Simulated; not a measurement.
## MgS/LiCl: band offsets and transmission through a thin layer: T(E) of the stack, stack MgS 7 / LiCl 2, barrier thickness 5.12 Å

r2SCAN DFT, plane waves, PAW files; ballistic transmission by layer matching, the first crystal as both leads.

The layer is set into the first crystal, whose middle serves as both leads. T(E) is solved over a window about the lead's gap, at the wavevectors (0, 0) and (0.5, 0.5).

Contents of input.yaml:

```yaml
crystal:
  lattice:
    - [3.642, 0.0, 0.0]
    - [0.0, 3.642, 0.0]
    - [1.821, 1.821, 23.3965811957]
  atoms:
    - { symbol: S, position: [0.0, 0.0, 0.0] }
    - { symbol: Mg, position: [0.5, 0.5, 0.0] }
    - { symbol: S, position: [0.4440888473, 0.4440888473, 0.1118223054] }
    - { symbol: Mg, position: [-0.0559111527, -0.0559111527, 0.1118223054] }
    - { symbol: S, position: [-0.1118223054, -0.1118223054, 0.2236446109] }
    - { symbol: Mg, position: [0.3881776946, 0.3881776946, 0.2236446109] }
    - { symbol: S, position: [0.3322665418, 0.3322665418, 0.3354669163] }
    - { symbol: Mg, position: [-0.1677334582, -0.1677334582, 0.3354669163] }
    - { symbol: S, position: [-0.2236446109, -0.2236446109, 0.4472892218] }
    - { symbol: Mg, position: [0.2763553891, 0.2763553891, 0.4472892218] }
    - { symbol: S, position: [0.2204442364, 0.2204442364, 0.5591115272] }
    - { symbol: Mg, position: [-0.2795557636, -0.2795557636, 0.5591115272] }
    - { symbol: S, position: [-0.3354669163, -0.3354669163, 0.6709338327] }
    - { symbol: Mg, position: [0.1645330837, 0.1645330837, 0.6709338327] }
    - { symbol: Cl, position: [0.1094220246, 0.1094220246, 0.7811559509] }
    - { symbol: Li, position: [-0.3905779754, -0.3905779754, 0.7811559509] }
    - { symbol: Cl, position: [-0.4448889409, -0.4448889409, 0.8897778818] }
    - { symbol: Li, position: [0.0551110591, 0.0551110591, 0.8897778818] }
kpoints:
  mp_grid: { grid: [8, 8, 1] }
scf:
  occupations: { method: fixed }
  max_iter: 120
hamiltonian:
  xc: r2scan
output:
  eigenvalues: true
  transmission:
    leads: [[6, 8]]
    kpoints: [[0.0, 0.0], [0.5, 0.5]]
    e_range: [-1.5, 5.4]
    de: 0.09
  write_potential: true
  write_density: true
  volumetric_format: npy
```

Command:

```
dft run input.yaml --threads 4 --pin off --max-ram 8192MiB --backend cpu --events-out ev --progress --plain --runs-dir out
```

Q: Predict the im kz of the slowest decaying states against energy.

Inside the gap the slowest decay grows from the band edges towards mid-gap. At its top, κ = 0.28 Å⁻¹, tunnelling falls as exp(−2κL), a factor of 1.7 for each Å.

This step gave:

```yaml
gap_on_the_k_mesh: 3.634 eV
potential_step_in_the_lower_lead: 1 meV
slowest_decay_in_the_lead_at_its_filling_level: 0.2672 Å⁻¹
```

One spin. The transmission, mean over the listed wavevectors by energy, zero at the highest filled level on the SCF mesh:

```csv
energy (eV),"transmission, mean over the listed wavevectors"
-1.5000,0.0235
-1.2300,0.0228
-0.9600,0.0205
-0.7800,0.0183
-0.5100,0.0142
-0.2400,0.00921
0.0300,0.00288
0.2100,0
0.4800,0
0.7500,0
1.0200,0
1.2900,0
1.4700,0
1.7400,0
2.0100,0
2.2800,0
2.4600,0
2.7300,0
3.0000,0
3.2700,0
3.5400,0
3.7200,0.00437
3.9900,0.00709
4.2600,0.00998
4.5300,0.0205
4.7100,0.146
4.9800,0.514
5.2500,0.555
```

Lower lead, k parallel (0, 0); values up to 1.5 1/Å, a degenerate pair printed once or twice; energies at which all values exceed this have no row. Im kz of the slowest decaying states against energy, zero at the highest filled level on the SCF mesh:

```csv
energy (eV),decay 1 (Å⁻¹),decay 2 (Å⁻¹),decay 3 (Å⁻¹),decay 4 (Å⁻¹)
-1.500,0.796,1.32,-,-
-0.960,0.758,1.26,-,-
-0.510,0.723,1.22,-,-
0.030,0.679,1.16,-,-
0.480,0.148,0.296,0.639,1.11
1.020,0.221,0.417,0.587,1.04
1.470,0.253,0.475,0.538,0.980
2.010,0.272,0.471,0.519,0.904
2.460,0.276,0.404,0.542,0.834
3.000,0.268,0.302,0.557,0.742
3.540,0.130,0.244,0.563,0.636
3.990,0.211,0.530,0.560,1.43
4.530,0.139,0.363,0.550,1.38
4.980,0.0730,0.537,1.34,-
```

Lower lead, k parallel (0, 0). The Re kz of states that move upwards by energy, zero at the highest filled level on the SCF mesh:

```csv
energy (eV),channel 1 (Å⁻¹),channel 2 (Å⁻¹),channel 3 (Å⁻¹)
-1.50,-0.976,-0.976,-0.424
-1.23,-0.776,-0.776,-0.375
-1.05,-0.678,-0.678,-0.342
-0.78,-0.550,-0.550,-0.291
-0.60,-0.469,-0.469,-0.255
-0.33,-0.344,-0.344,-0.197
-0.06,-0.190,-0.190,-0.125
0.03,-0.111,-0.111,-0.0923
0.12,-0.0426,-,-
0.39,-,-,-
0.66,-,-,-
0.84,-,-,-
1.11,-,-,-
1.29,-,-,-
1.56,-,-,-
1.83,-,-,-
2.01,-,-,-
2.28,-,-,-
2.55,-,-,-
2.73,-,-,-
3.00,-,-,-
3.18,-,-,-
3.45,-,-,-
3.72,-1.11,-,-
3.90,-1.01,-,-
4.17,-0.928,-,-
4.44,-0.862,-,-
4.62,-0.823,-,-
4.89,-0.770,0.0386,-
5.07,-1.06,-0.737,0.115
5.34,-0.889,-0.690,0.182
```

Lower lead, k parallel (0.5, 0.5); values up to 1.5 1/Å, a degenerate pair printed once or twice; energies at which all values exceed this have no row. The Im kz of the slowest decaying states by energy, zero at the highest filled level on the SCF mesh:

```csv
energy (eV),decay 1 (Å⁻¹),decay 2 (Å⁻¹),decay 3 (Å⁻¹)
-1.50,0.145,0.179,-
-1.32,0.220,0.228,0.228
-1.14,0.264,0.265,-
-0.96,0.292,0.296,-
-0.78,0.314,0.319,-
-0.60,0.333,0.336,-
-0.42,0.348,0.349,-
-0.24,0.358,0.361,-
-0.06,0.365,0.371,-
0.03,0.367,0.375,-
0.12,0.369,0.379,-
0.39,0.372,0.389,-
0.57,0.371,0.393,-
0.75,0.369,0.396,-
0.93,0.366,0.397,-
1.11,0.361,0.398,-
1.29,0.355,0.397,-
1.47,0.347,0.395,-
1.65,0.338,0.393,-
1.83,0.327,0.389,-
2.01,0.314,0.384,-
2.19,0.300,0.378,-
2.37,0.284,0.371,-
2.55,0.266,0.363,-
2.73,0.244,0.354,-
2.91,0.219,0.344,-
3.09,0.189,0.333,-
3.27,0.151,0.320,-
3.45,0.0961,0.306,-
3.72,0.281,-,-
3.90,0.263,-,-
4.08,0.241,-,-
4.26,0.217,-,-
4.44,0.188,-,-
4.62,0.152,-,-
4.80,0.103,-,-
4.98,-,-,-
5.16,-,-,-
5.34,-,-,-
```

Measured cost of this study's runs, whether or not they are used above (r2SCAN), all on 4 threads of Arm Neoverse V2, shared host:

| run | formula | atoms | k-mesh | cutoff | runs | wall time |
| --- | --- | --- | --- | --- | --- | --- |
| cell relaxation | LiCl | 4 | 6×6×6 | 500 eV | 1 | 4 s |
| SCF and bands | LiCl | 4 | 8×8×6 | 500 eV | 1 | 4 s |
| cell relaxation | MgS | 4 | 6×6×4 | 500 eV | 1 | 4.2 s |
| SCF and bands | MgS | 4 | 8×8×6 | 500 eV | 1 | 4.7 s |
| SCF and transmission | Li2Mg7S7Cl2 | 18 | 8×8×1 | 500 eV | 1 | 24 s |
| SCF and transmission | Li3Mg7S7Cl3 | 20 | 8×8×1 | 500 eV | 1 | 22 s |
| SCF and transmission | Li5Mg7S7Cl5 | 24 | 8×8×1 | 500 eV | 1 | 30 s |
| SCF, transmission and DOS | Li6Mg7S7Cl6 | 26 | 8×8×1 | 500 eV | 1 | 46 s |
| align-bands (post-processing) | Li6Mg7S7Cl6 | 26 | – | – | 1 | 0.07 s |
| SCF and transmission (altered settings) | Li2Mg7S7Cl2 | 18 | 8×8×1 | 500 eV | 2 | 23 to 24 s each |

[Logs are printed without paths, hosts, clocks, repeated set-up lines and the standing remarks that a program may print on its own settings, such as how far it seeks lower states.]

[Hosts, paths, dates, database ids (printed as entryN), source tags and the programs' standing remarks are cut or masked in the printed files.]
